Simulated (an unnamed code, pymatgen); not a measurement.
# Powder indexing, worked

Radiation: neutrons of λ = 2.41 Å. One phase. It contains Ta, Y and Cu. Its calculated density is 11.48 g/cm³.

Simulated with pymatgen: kinematic powder neutron diffraction, constant wavelength, bound coherent scattering lengths of natural elements, Lorentz factor 1/(sin² θ cos θ), nuclear scattering alone; isotropic B of 0.83 Å² (Ta), 0.94 Å² (Y) and 0.95 Å² (Cu). Listed are the 25 strongest lines between 5° and 120°, the first 16.

```tsv
2θ (°)	I
20.101	0.5
36.455	0.2
51.567	2.5
60.868	100.0
62.554	49.8
66.421	0.2
74.619	0.1
79.498	0.5
85.267	2.3
88.541	13.1
94.483	28.8
95.006	0.1
96.276	3.8
97.995	0.1
104.128	0.3
117.167	0.9
```

Find the lattice, the cell and the symmetry.

The lines index on tetragonal axes, where 1/d² = (h² + k²)/a² + l²/c². Least squares over the listed lines gives 1/a² = 0.046408 and 1/c² = 0.020974 Å⁻².

```
 2θ (°)  1/d² obs  hkl  1/d² calc
 20.101   0.02097  001    0.02097
 36.455   0.06738  101    0.06738
 51.567   0.13030  102    0.13030
 60.868   0.17671  112    0.17671
 62.554   0.18563  200    0.18563
 66.421   0.20660  201    0.20661
 74.619   0.25301  211    0.25301
 79.498   0.28158  113    0.28158
 85.267   0.31593  212    0.31594
 88.541   0.33558  004    0.33558
 94.483   0.37126  220    0.37126
 95.006   0.37439  203    0.37440
 96.276   0.38199  104    0.38199
 97.995   0.39224  221    0.39224
104.128   0.42840  114    0.42840
117.167   0.50157  302    0.50157
```

Cell: a = 4.6420 Å, c = 6.9050 Å; volume 148.8 Å³.

In the true structure no condition holds for general hkl: the lattice is primitive. Further conditions: hk0: h+k=2n (conditions on zones mark glide planes, those on rows screw axes). Absences alone leave P4/n and P4/nmm; intensities must choose among them.

The cell's mass is ρV/1.6605 = 1029 u, which 2 × YTa2Cu (514.35 u each) matches.

Structure used (YTa2Cu, P4/nmm (no. 129, origin choice 1)):

| site | atom | x | y | z |
| --- | --- | --- | --- | --- |
| 2c | Ta | 0 | 1/2 | 0.2340 |
| 2a | Ta | 1/2 | 1/2 | 0 |
| 2c | Y | 1/2 | 0 | 0.2768 |
| 2b | Cu | 0 | 0 | 1/2 |

The structure is made up (other elements in a known structure type) and was relaxed with DFT (PBEsol) in that symmetry; it need not be stable.

Wall times of the underlying runs (YTa2Cu), all on 4 threads of Arm Neoverse V2, shared host:

| program | run | level | atoms | k-mesh | cutoff | wall time |
| --- | --- | --- | --- | --- | --- | --- |
| pymatgen | neutron powder pattern | – | – | – | – | 1.2 s |
| unnamed code | cell relaxation | PBEsol, spin-polarised | 8 | 7×7×3 | 420 eV | 2.7 min |

[Logs are printed without paths, hosts, clocks, repeated set-up lines and the standing remarks that a program may print on its own settings, such as how far it seeks lower states.]

[A formula made up here can match a known compound.]
